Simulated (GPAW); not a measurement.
**Geometry or basis: what sets the conductance of a Sn chain with a Se atom on top of one atom**

How well does a Sn chain with a Se atom on top of one atom conduct once its atoms have relaxed, and how much do cheaper levels lose?

Calculated with GPAW 26.7.0; GPAW LCAO, PAW setups; relaxation of the junction within the symmetry of its start, lead ends held, in the first sound run; inputs show where later runs differ.

Most raw output is cut from this account.

### Step 1. The structure

The cell holds 14 atoms: 13 Sn and 1 Se. Cell: a = 9.000 Å, b = 9.000 Å, c = 35.750 Å, α = 90.0°, β = 90.0°, γ = 90.0°. Regions: left lead, 6 atoms (6 Sn); channel, 2 atoms (1 Sn and 1 Se); right lead, 6 atoms (6 Sn). Vacuum lies along a and b. The structure is stacked along c, and the current runs across the ab planes.

### Step 2. Relaxing the atoms

Transmission follows bond lengths closely, so the atoms between the held lead ends are relaxed first, within whatever symmetry the start has.

The input, run.py:

```python
import json
from ase import Atoms
from ase.constraints import FixAtoms
from ase.optimize import BFGS
from gpaw import GPAW, FermiDirac

device = Atoms(
    ['Sn', 'Sn', 'Sn', 'Sn', 'Sn', 'Sn', 'Sn', 'Se', 'Sn', 'Sn', 'Sn', 'Sn', 'Sn', 'Sn'],
    positions=[
        [4.50000, 4.50000, 1.37500],
        [4.50000, 4.50000, 4.12500],
        [4.50000, 4.50000, 6.87500],
        [4.50000, 4.50000, 9.62500],
        [4.50000, 4.50000, 12.37500],
        [4.50000, 4.50000, 15.12500],
        [4.50000, 4.50000, 17.87500],
        [6.87190, 4.50000, 17.87500],
        [4.50000, 4.50000, 20.62500],
        [4.50000, 4.50000, 23.37500],
        [4.50000, 4.50000, 26.12500],
        [4.50000, 4.50000, 28.87500],
        [4.50000, 4.50000, 31.62500],
        [4.50000, 4.50000, 34.37500]],
    cell=[[9.0, 0.0, 0.0], [0.0, 9.0, 0.0], [0.0, 0.0, 35.75]],
    pbc=True)

device.set_constraint(FixAtoms([0, 1, 2, 3, 4, 9, 10, 11, 12, 13]))
device.calc = GPAW(mode='lcao', basis='dzp', xc='PBE', h=0.18,
                   kpts={'size': (1, 1, 2), 'gamma': True},
                   symmetry={'tolerance': 1e-3, 'extra_ids': [1, 1, 1, 1, 1, 0, 0, 0, 0, 1, 1, 1, 1, 1]},
                   occupations=FermiDirac(0.1), maxiter=250,
                   mixer=dict(beta=0.1, nmaxold=8, weight=100.0),
                   convergence=dict(density=0.0001), txt='relax.txt')
path = []
opt = BFGS(device, maxstep=0.15)
opt.attach(lambda: path.append((device.get_potential_energy(), device.positions.tolist(), device.get_forces().tolist())))
relaxed = bool(opt.run(fmax=0.05, steps=50))
json.dump(dict(relaxed=relaxed, path=path, positions=device.positions.tolist(), moments=device.get_magnetic_moments().tolist(),
               forces=device.get_forces(apply_constraint=False).tolist()), open('result.json', 'w'))
```

Command:

```
$ OMP_NUM_THREADS=1 OPENBLAS_NUM_THREADS=1 python run.py
```

Wall time 9.2 min (1 thread of Arm Neoverse V2, shared host); peak memory 1.6 GiB.

Step by step:

| step | energy less that of the first step (eV) | largest force (eV/Å) |
| --- | --- | --- |
| 1 | 0.0000 | 1.9921 |
| 2 | -0.0908 | 1.2439 |
| 3 | -0.1783 | 0.5463 |
| 4 | -0.2034 | 0.6512 |
| 5 | -0.2397 | 0.9829 |
| 6 | -0.2972 | 1.0718 |
| 7 | -0.3908 | 1.2418 |
| 8 | -0.5398 | 1.7175 |
| 9 | -0.6888 | 1.8150 |
| 10 | -0.8154 | 1.5810 |
| 11 | -0.9426 | 1.1636 |
| 12 | -1.1273 | 0.9923 |
| 13 | -1.2310 | 0.5539 |
| 14 | -1.2475 | 0.2852 |
| 15 | -1.2486 | 0.0772 |
| 16 | -1.2491 | 0.0698 |
| 17 | -1.2493 | 0.0430 |

The atoms that moved most (Å):

| atom | dx | dy | dz | length |
| --- | --- | --- | --- | --- |
| Sn6 | 0.775 | 0.000 | 0.070 | 0.778 |
| Sn9 | 0.775 | 0.000 | -0.070 | 0.778 |
| Sn7 | -0.687 | 0.000 | 0.000 | 0.687 |
| Se8 | -0.431 | 0.000 | 0.000 | 0.431 |

The relaxation lowered the energy of the cell by 1.25 eV (energies extrapolated to zero smearing; the optimiser's log prints free energies). The largest force left on a free atom is 0.043 eV/Å.

### Step 3. GPAW, dzp

Localised orbitals split the wire into layers that couple to their neighbours alone, which is what the Green's function method needs; double zeta with polarisation is the usual level for numbers.

This step: GPAW LCAO, PAW setups; Landauer transmission from Green's functions with principal layers (ASE), zero bias (GPAW 26.7.0).

The input, run.py:

```python
import json
import numpy as np
from ase import Atoms
from ase.transport.calculators import TransportCalculator
from gpaw import GPAW, FermiDirac
from gpaw.lcao.tools import get_lcao_hamiltonian
from scipy.linalg import eigh

# The junction with lead layers at both ends, along the third cell vector
device = Atoms(
    ['Sn', 'Sn', 'Sn', 'Sn', 'Sn', 'Sn', 'Sn', 'Se', 'Sn', 'Sn', 'Sn', 'Sn', 'Sn', 'Sn'],
    positions=[
        [4.50000, 4.50000, 1.37500],
        [4.50000, 4.50000, 4.12500],
        [4.50000, 4.50000, 6.87500],
        [4.50000, 4.50000, 9.62500],
        [4.50000, 4.50000, 12.37500],
        [5.27528, 4.50000, 15.19540],
        [3.81304, 4.50000, 17.87500],
        [6.44046, 4.50000, 17.87500],
        [5.27528, 4.50000, 20.55460],
        [4.50000, 4.50000, 23.37500],
        [4.50000, 4.50000, 26.12500],
        [4.50000, 4.50000, 28.87500],
        [4.50000, 4.50000, 31.62500],
        [4.50000, 4.50000, 34.37500]],
    cell=[[9.0, 0.0, 0.0], [0.0, 9.0, 0.0], [0.0, 0.0, 35.75]],
    pbc=True)

# One principal layer of the lead: the first 3 atoms of the device
lead = Atoms(
    ['Sn', 'Sn', 'Sn'],
    positions=[
        [4.50000, 4.50000, 1.37500],
        [4.50000, 4.50000, 4.12500],
        [4.50000, 4.50000, 6.87500]],
    cell=[[9.0, 0.0, 0.0], [0.0, 9.0, 0.0], [0.0, 0.0, 8.25]],
    pbc=True)

settings = dict(mode='lcao', basis='dzp', xc='PBE', h=0.2,
                occupations=FermiDirac(0.1), maxiter=250,
                mixer=dict(beta=0.1, nmaxold=8, weight=100.0),
                convergence=dict(density=0.0001))
energies = np.arange(-2, 2 + 1e-9, 0.025)
eta = 0.0001
n1, n2 = 1, 1
# k and -k transmit alike, so half of the mesh across the current serves
mesh = [(i, j) for i in range(n1) for j in range(n2) if (i, j) <= (-i % n1, -j % n2)]
weights = np.array([1 if (i, j) == (-i % n1, -j % n2) else 2 for i, j in mesh]) / (n1 * n2)

# [... helper functions left out ...]
fermi_lead = ground_state(lead, (1, 1, 14), 'lead.txt')
fermi_device = ground_state(device, (1, 1, 2), 'device.txt')
# [... loop over the mesh left out, but for ...]
        # Shift the lead onto the potential of the device's first layer
        shift = ((H[:, 0, 0] - H0[:, 0, 0]) / S0[0, 0]).real.mean()
# [...]
kT = 8.617333e-5 * 300
bias = [0.1, 0.2, 0.5, 1.0, 1.5, 2.0]
# [... integrals and printing left out ...]
```

Run time: 53 s. Hardware: 1 thread; peak memory 1.2 GiB.

This step gave:

```
conductance                                    : 1.428 G₀
largest coupling past the next principal layer : 3.84e-7 eV
largest misfit of the first principal layer    : 0.01729 eV
shift that aligns the lead                     : 0.007522 eV
basis functions of the junction                : 312
basis functions of a principal layer           : 69
transmission at the Fermi level (one spin)     : 1.432
```

One spin. The transmission, zone mean by energy, zero at the Fermi level:

| energy (eV) | transmission, zone mean |
| --- | --- |
| -2.000 | 0.517 |
| -1.900 | 0.490 |
| -1.800 | 0.445 |
| -1.700 | 0.373 |
| -1.600 | 0.247 |
| -1.500 | 0.0309 |
| -1.400 | 0.626 |
| -1.325 | 0.995 |
| -1.300 | 0.968 |
| -1.200 | 0.826 |
| -1.100 | 0.730 |
| -1.000 | 0.662 |
| -0.900 | 0.606 |
| -0.800 | 0.526 |
| -0.700 | 0.767 |
| -0.600 | 0.910 |
| -0.500 | 1.04 |
| -0.400 | 1.17 |
| -0.300 | 1.28 |
| -0.200 | 1.37 |
| -0.100 | 1.43 |
| 0.000 | 1.43 |
| 0.100 | 1.40 |
| 0.200 | 1.44 |
| 0.300 | 1.71 |
| 0.400 | 2.11 |
| 0.500 | 2.41 |
| 0.600 | 2.59 |
| 0.700 | 2.69 |
| 0.800 | 2.73 |
| 0.850 | 2.74 |
| 0.900 | 2.73 |
| 1.000 | 2.69 |
| 1.100 | 2.62 |
| 1.200 | 2.51 |
| 1.300 | 2.39 |
| 1.400 | 2.26 |
| 1.500 | 2.13 |
| 1.600 | 2.00 |
| 1.700 | 1.88 |
| 1.800 | 1.76 |
| 1.900 | 1.65 |
| 2.000 | 1.55 |

Not self-consistent under bias; the bias window is split evenly. Table of current through one cell, from the zero-bias transmission by bias:

| bias (V) | current through one cell, from the zero-bias transmission (μA) |
| --- | --- |
| 0.100 | 11.1 |
| 0.200 | 22.1 |
| 0.500 | 55.1 |
| 1.000 | 117 |
| 1.500 | 184 |
| 2.000 | 249 |

Transmission of the three most open eigenchannels against energy, zero at the Fermi level:

| energy (eV) | channel 1 | channel 2 | channel 3 |
| --- | --- | --- | --- |
| -2.000 | 0.517 | 0 | 0 |
| -1.900 | 0.490 | 0 | 0 |
| -1.800 | 0.445 | 0 | 0 |
| -1.700 | 0.373 | 0 | 0 |
| -1.600 | 0.247 | 0 | 0 |
| -1.500 | 0.0309 | 0 | 0 |
| -1.400 | 0.626 | 0 | 0 |
| -1.300 | 0.968 | 0 | 0 |
| -1.200 | 0.826 | 0 | 0 |
| -1.100 | 0.730 | 0 | 0 |
| -1.000 | 0.662 | 0 | 0 |
| -0.900 | 0.606 | 3.6e-12 | 0 |
| -0.800 | 0.525 | 7.2e-4 | 2.2e-4 |
| -0.700 | 0.649 | 0.0794 | 0.0386 |
| -0.600 | 0.707 | 0.125 | 0.0778 |
| -0.500 | 0.754 | 0.167 | 0.122 |
| -0.400 | 0.793 | 0.209 | 0.167 |
| -0.300 | 0.826 | 0.252 | 0.206 |
| -0.200 | 0.854 | 0.296 | 0.220 |
| -0.100 | 0.882 | 0.346 | 0.203 |
| 0.000 | 0.904 | 0.394 | 0.134 |
| 0.100 | 0.922 | 0.443 | 0.0362 |
| 0.200 | 0.936 | 0.494 | 0.0108 |
| 0.300 | 0.948 | 0.546 | 0.216 |
| 0.400 | 0.960 | 0.599 | 0.551 |
| 0.500 | 0.974 | 0.788 | 0.649 |
| 0.600 | 0.988 | 0.908 | 0.693 |
| 0.700 | 0.998 | 0.966 | 0.725 |
| 0.800 | 0.995 | 0.992 | 0.748 |
| 0.900 | 0.998 | 0.974 | 0.762 |
| 1.000 | 0.986 | 0.937 | 0.770 |
| 1.100 | 0.954 | 0.888 | 0.774 |
| 1.200 | 0.903 | 0.834 | 0.775 |
| 1.300 | 0.836 | 0.782 | 0.774 |
| 1.400 | 0.771 | 0.759 | 0.733 |
| 1.500 | 0.765 | 0.687 | 0.677 |
| 1.600 | 0.759 | 0.647 | 0.595 |
| 1.700 | 0.751 | 0.610 | 0.516 |
| 1.800 | 0.741 | 0.576 | 0.442 |
| 1.900 | 0.730 | 0.545 | 0.375 |
| 2.000 | 0.718 | 0.514 | 0.315 |

Couplings past the next layer reach 3.8e-7 eV, small enough to drop; the matrix elements of the cell's first layer differ from the bulk lead's by up to 0.017 eV. That layer keeps its own values in the calculation, and only beyond it is the lead taken as perfect. The Fermi levels of lead and junction count from different zeros of potential, one for each periodic cell; with both set to zero, the small remaining shift is what aligns them. By hand: G = 1.428 × 77.48 μS = 111 μS, a resistance of 9.04 kΩ; at 0.1 V a linear junction would pass 11.1 μA, and the integral over the bias window gives 11.1 μA.

### Step 4. Single-zeta polarised basis

One radial function a shell plus polarisation makes the matrices smaller; the question is what that costs.

run.py, as its differences from that of step 3:

```diff
@@ -39,3 +39,3 @@
 
-settings = dict(mode='lcao', basis='dzp', xc='PBE', h=0.2,
+settings = dict(mode='lcao', basis='szp(dzp)', xc='PBE', h=0.2,
                 occupations=FermiDirac(0.1), maxiter=250,
```

Wall time 36 s (1 thread); peak memory 1.2 GiB.

This step gave:

```
conductance                                             : 1.540 G₀
largest coupling past the next principal layer          : 3.63e-7 eV
largest misfit of the first principal layer             : 0.01778 eV
shift that aligns the lead                              : 0.002471 eV
basis functions of the junction                         : 191
basis functions of a principal layer                    : 42
transmission at the Fermi level (one spin)              : 1.546
open channels of the lead at the Fermi level (one spin) : 3
```

One spin. The transmission, zone mean by energy, zero at the Fermi level:

energy (eV), transmission, zone mean and a bar:
```
   -2.000       0.46 #####
   -1.900       0.44 #####
   -1.800       0.40 ####
   -1.700       0.33 ####
   -1.600       0.20 ##
   -1.500       0.00 
   -1.400       0.80 #########
   -1.350       1.00 ###########
   -1.300       0.95 ##########
   -1.200       0.81 #########
   -1.100       0.72 ########
   -1.000       0.66 #######
   -0.900       0.61 #######
   -0.800       0.55 ######
   -0.700       0.77 ########
   -0.600       0.93 ##########
   -0.500       1.07 ############
   -0.400       1.21 #############
   -0.300       1.34 ###############
   -0.200       1.46 ################
   -0.100       1.53 #################
    0.000       1.55 #################
    0.100       1.50 ################
    0.200       1.47 ################
    0.300       1.64 ##################
    0.400       2.06 #######################
    0.500       2.41 ##########################
    0.600       2.60 #############################
    0.700       2.70 ##############################
    0.800       2.74 ##############################
    0.825       2.74 ##############################
    0.900       2.72 ##############################
    1.000       2.67 #############################
    1.100       2.58 ############################
    1.200       2.47 ###########################
    1.300       2.34 ##########################
    1.400       2.21 ########################
    1.500       2.08 #######################
    1.600       1.95 #####################
    1.700       1.83 ####################
    1.800       1.72 ###################
    1.900       1.61 ##################
    2.000       1.52 #################
```

Crossings of the lead's bands, unfolded to its shortest repeat. The open channels, zone mean by energy, zero at the Fermi level:

energy (eV), open channels, zone mean and a bar from the least value:
```
   -2.000       1.00 
   -1.900       1.00 
   -1.800       1.00 
   -1.700       1.00 
   -1.600       1.00 
   -1.500       1.00 
   -1.400       1.00 
   -1.300       1.00 
   -1.200       1.00 
   -1.100       1.00 
   -1.000       1.00 
   -0.900       1.00 
   -0.800       1.00 
   -0.700       3.00 ##############################
   -0.600       3.00 ##############################
   -0.500       3.00 ##############################
   -0.400       3.00 ##############################
   -0.300       3.00 ##############################
   -0.200       3.00 ##############################
   -0.100       3.00 ##############################
    0.000       3.00 ##############################
    0.100       3.00 ##############################
    0.200       3.00 ##############################
    0.300       3.00 ##############################
    0.400       3.00 ##############################
    0.500       3.00 ##############################
    0.600       3.00 ##############################
    0.700       3.00 ##############################
    0.800       3.00 ##############################
    0.900       3.00 ##############################
    1.000       3.00 ##############################
    1.100       3.00 ##############################
    1.200       3.00 ##############################
    1.300       3.00 ##############################
    1.400       3.00 ##############################
    1.500       3.00 ##############################
    1.600       3.00 ##############################
    1.700       3.00 ##############################
    1.800       3.00 ##############################
    1.900       3.00 ##############################
    2.000       3.00 ##############################
```

Not self-consistent under bias; the bias window is split evenly. Table of current through one cell, from the zero-bias transmission by bias:

| bias (V) | current through one cell, from the zero-bias transmission (μA) |
| --- | --- |
| 0.100 | 11.9 |
| 0.200 | 23.7 |
| 0.500 | 58.2 |
| 1.000 | 120 |
| 1.500 | 188 |
| 2.000 | 252 |

Transmission of the three most open eigenchannels against energy, zero at the Fermi level:

| energy (eV) | channel 1 | channel 2 | channel 3 |
| --- | --- | --- | --- |
| -2.000 | 0.457 | 0 | 0 |
| -1.900 | 0.438 | 0 | 0 |
| -1.800 | 0.398 | 0 | 0 |
| -1.700 | 0.327 | 0 | 0 |
| -1.600 | 0.196 | 0 | 0 |
| -1.500 | 0.00237 | 0 | 0 |
| -1.400 | 0.805 | 0 | 0 |
| -1.300 | 0.947 | 0 | 0 |
| -1.200 | 0.812 | 0 | 0 |
| -1.100 | 0.724 | 0 | 0 |
| -1.000 | 0.662 | 0 | 0 |
| -0.900 | 0.612 | 1.4e-12 | 0 |
| -0.800 | 0.553 | 6.5e-9 | 1.7e-9 |
| -0.700 | 0.647 | 0.0786 | 0.0449 |
| -0.600 | 0.709 | 0.129 | 0.0913 |
| -0.500 | 0.755 | 0.173 | 0.143 |
| -0.400 | 0.793 | 0.218 | 0.199 |
| -0.300 | 0.826 | 0.266 | 0.252 |
| -0.200 | 0.856 | 0.317 | 0.286 |
| -0.100 | 0.883 | 0.369 | 0.279 |
| 0.000 | 0.906 | 0.421 | 0.219 |
| 0.100 | 0.925 | 0.473 | 0.107 |
| 0.200 | 0.939 | 0.525 | 0.00350 |
| 0.300 | 0.952 | 0.577 | 0.110 |
| 0.400 | 0.966 | 0.628 | 0.462 |
| 0.500 | 0.980 | 0.751 | 0.674 |
| 0.600 | 0.993 | 0.897 | 0.712 |
| 0.700 | 0.999 | 0.964 | 0.739 |
| 0.800 | 0.993 | 0.988 | 0.756 |
| 0.900 | 0.998 | 0.959 | 0.767 |
| 1.000 | 0.982 | 0.915 | 0.773 |
| 1.100 | 0.946 | 0.861 | 0.776 |
| 1.200 | 0.889 | 0.806 | 0.777 |
| 1.300 | 0.817 | 0.775 | 0.753 |
| 1.400 | 0.771 | 0.734 | 0.704 |
| 1.500 | 0.768 | 0.661 | 0.649 |
| 1.600 | 0.761 | 0.623 | 0.565 |
| 1.700 | 0.754 | 0.589 | 0.486 |
| 1.800 | 0.744 | 0.558 | 0.413 |
| 1.900 | 0.734 | 0.530 | 0.349 |
| 2.000 | 0.722 | 0.504 | 0.292 |

The conductance, 1.54 G₀, lies 7.8 % above that of the dzp run.

### Step 5. Minimal basis

One function for each valence shell of the setup, as for a first survey of a large system.

run.py, as its differences from that of step 4:

```diff
@@ -39,3 +39,3 @@
 
-settings = dict(mode='lcao', basis='szp(dzp)', xc='PBE', h=0.2,
+settings = dict(mode='lcao', basis='sz(dzp)', xc='PBE', h=0.2,
                 occupations=FermiDirac(0.1), maxiter=250,
```

Wall time 26 s (1 thread); peak memory 1.1 GiB.

Numbers from this step:

- conductance: 1.531 G₀
- thermopower: 1.549 μV/K
- largest coupling past the next principal layer: 4.07e-7 eV
- largest misfit of the first principal layer: 0.02900 eV
- shift that aligns the lead: 0.01232 eV
- basis functions of the junction: 121
- basis functions of a principal layer: 27
- transmission at the Fermi level (one spin): 1.538

One spin. The transmission, zone mean by energy, zero at the Fermi level:

| energy (eV) | transmission, zone mean |
| --- | --- |
| -2.000 | 0.510 |
| -1.900 | 0.472 |
| -1.800 | 0.404 |
| -1.700 | 0.286 |
| -1.600 | 0.0752 |
| -1.500 | 0.292 |
| -1.400 | 0.997 |
| -1.300 | 0.910 |
| -1.200 | 0.810 |
| -1.100 | 0.738 |
| -1.000 | 0.681 |
| -0.900 | 0.624 |
| -0.800 | 0.744 |
| -0.700 | 0.887 |
| -0.600 | 1.02 |
| -0.500 | 1.15 |
| -0.400 | 1.28 |
| -0.300 | 1.39 |
| -0.200 | 1.49 |
| -0.100 | 1.54 |
| 0.000 | 1.54 |
| 0.100 | 1.48 |
| 0.200 | 1.46 |
| 0.300 | 1.71 |
| 0.400 | 2.15 |
| 0.500 | 2.45 |
| 0.600 | 2.62 |
| 0.700 | 2.71 |
| 0.800 | 2.75 |
| 0.850 | 2.76 |
| 0.900 | 2.76 |
| 1.000 | 2.72 |
| 1.100 | 2.64 |
| 1.200 | 2.53 |
| 1.300 | 2.40 |
| 1.400 | 2.26 |
| 1.500 | 2.12 |
| 1.600 | 1.99 |
| 1.700 | 1.86 |
| 1.800 | 1.74 |
| 1.900 | 1.64 |
| 2.000 | 1.54 |

The conductance, 1.53 G₀, lies 7.2 % above that of the dzp run.

### Step 6. LDA in the dzp basis: xc = "LDA"

Back in the dzp basis, the functional changes from PBE to LDA, to set the spread between functionals beside that between bases.

run.py, as its differences from that of step 5:

```diff
@@ -39,3 +39,3 @@
 
-settings = dict(mode='lcao', basis='sz(dzp)', xc='PBE', h=0.2,
+settings = dict(mode='lcao', basis='dzp', xc='LDA', h=0.2,
                 occupations=FermiDirac(0.1), maxiter=250,
```

Elapsed: 47 s, on 1 thread; peak memory 1.2 GiB.

Numbers from this step:

* conductance: 1.477 G₀
* largest coupling past the next principal layer: 3.90e-7 eV
* largest misfit of the first principal layer: 0.01553 eV
* shift that aligns the lead: -0.001562 eV
* basis functions of the junction: 312
* basis functions of a principal layer: 69
* transmission at the Fermi level (one spin): 1.482

The conductance, 1.48 G₀, lies 3.5 % above that of the dzp run.

### Step 7. Without the relaxation: geometry = "as built"

The dzp basis with PBE on the structure as first built shows what the relaxation was worth.

run.py, as its differences from that of step 6:

```diff
@@ -17,6 +17,6 @@
         [4.50000, 4.50000, 12.37500],
-        [5.27528, 4.50000, 15.19540],
-        [3.81304, 4.50000, 17.87500],
-        [6.44046, 4.50000, 17.87500],
-        [5.27528, 4.50000, 20.55460],
+        [4.50000, 4.50000, 15.12500],
+        [4.50000, 4.50000, 17.87500],
+        [6.87190, 4.50000, 17.87500],
+        [4.50000, 4.50000, 20.62500],
         [4.50000, 4.50000, 23.37500],
@@ -39,3 +39,3 @@
 
-settings = dict(mode='lcao', basis='dzp', xc='LDA', h=0.2,
+settings = dict(mode='lcao', basis='dzp', xc='PBE', h=0.2,
                 occupations=FermiDirac(0.1), maxiter=250,
```

Run time: 53 s. Hardware: 1 thread; peak memory 1.2 GiB.

This step gave:

```yaml
conductance: 1.428 G₀
thermopower: -3.631 μV/K
largest_coupling_past_the_next_principal_layer: 3.84e-7 eV
largest_misfit_of_the_first_principal_layer: 0.01927 eV
shift_that_aligns_the_lead: 0.01210 eV
transmission_at_the_fermi_level_one_spin: 1.430
```

The conductance equals that of the dzp run to 0.2 %.

### Step 8. The ladder

Times are for 1 thread of Arm Neoverse V2, shared host. The runs compared:

| no. | run | conductance (G₀) | time | memory (GiB) |
| --- | --- | --- | --- | --- |
| 1 | dzp | 1.428 | 53 s | 1.2 |
| 2 | szp | 1.540 | 36 s | 1.2 |
| 3 | sz | 1.531 | 26 s | 1.1 |
| 4 | dzp LDA | 1.477 | 47 s | 1.2 |
| 5 | asbuilt | 1.428 | 53 s | 1.2 |

(Part 1 of 2 ends here.)

[Logs are printed without paths, hosts, clocks, repeated set-up lines and the standing remarks that a program may print on its own settings, such as how far it seeks lower states.]

[Hosts, paths, dates, database ids (printed as entryN), source tags and the programs' standing remarks are cut or masked in the printed files.]
